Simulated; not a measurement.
Computed results, one entry a study.

```xyz
9
Lattice="5.473 0.000 0.000 0.912 2.580 0.000 0.000 0.000 26.241" Properties=species:S:1:pos:R:3 subject="Simulated STM of W(110)-(2x1)-Li, hollow site" method="plane-wave DFT, PBE-D3(BJ), built-in PAW; Tersoff-Hamann images (and 1 further level or step)" program="unnamed code" settings_of_one_run="cutoff 420 eV, 12×24×1 k-mesh, Fermi-Dirac occupations, smearing width 0.05 eV, surface W(110)-(2x1)-Li, hollow site, biases (-0.2, -0.7, -1.5, 0.2, 0.7, 1.5) V, heights (2.5, 4) Å, PAW set soft 2" cost="4 runs, 14 min in all on 4 threads of Arm Neoverse V1, shared host (the runs of this entry)" notes="The program’s warnings: xc potential rough in thin density. The in-plane cell was held at the value typed in, not relaxed. Spin-orbit coupling is left out, which matters for the bands of elements this heavy." work_function="2.43 eV" filled_states_sample_bias_minus_0p2_v_setpoint_the_mean_density_at_2p5_a="corrugation 0.68 Å, highest 1.4 Å off the nearest upper atom (Li)" filled_states_sample_bias_minus_0p2_v_setpoint_the_mean_density_at_4_a="corrugation 0.32 Å, highest 1.4 Å off the nearest upper atom (Li)" filled_states_sample_bias_minus_0p7_v_setpoint_the_mean_density_at_2p5_a="corrugation 0.58 Å, highest 1.4 Å off the nearest upper atom (Li)" filled_states_sample_bias_minus_0p7_v_setpoint_the_mean_density_at_4_a="corrugation 0.28 Å, highest 1.4 Å off the nearest upper atom (Li)" filled_states_sample_bias_minus_1p5_v_setpoint_the_mean_density_at_2p5_a="corrugation 0.51 Å, highest 1.4 Å off the nearest upper atom (Li)" filled_states_sample_bias_minus_1p5_v_setpoint_the_mean_density_at_4_a="corrugation 0.25 Å, highest 1.4 Å off the nearest upper atom (Li)" empty_states_sample_bias_plus_0p2_v_setpoint_the_mean_density_at_2p5_a="corrugation 1.2 Å, highest 1.4 Å off the nearest upper atom (Li)" empty_states_sample_bias_plus_0p2_v_setpoint_the_mean_density_at_4_a="corrugation 0.51 Å, highest 1.4 Å off the nearest upper atom (Li)" empty_states_sample_bias_plus_0p7_v_setpoint_the_mean_density_at_4_a="corrugation 0.61 Å, highest 1.4 Å off the nearest upper atom (Li)"
W     0.000    0.000    8.500
W     2.737    0.000    8.500
W     1.824    1.290   10.734
W     4.561    1.290   10.734
W    -0.001    0.000   12.970
W     2.737    0.000   12.976
W     1.822    1.338   15.173
W     4.560    1.242   15.176
Li    3.649    2.582   17.354
```

[Logs are printed without paths, hosts, clocks, repeated set-up lines and the standing remarks that a program may print on its own settings, such as how far it seeks lower states.]

[Hosts, paths, dates, database ids (printed as entryN), source tags and the programs' standing remarks are cut or masked in the printed files.]
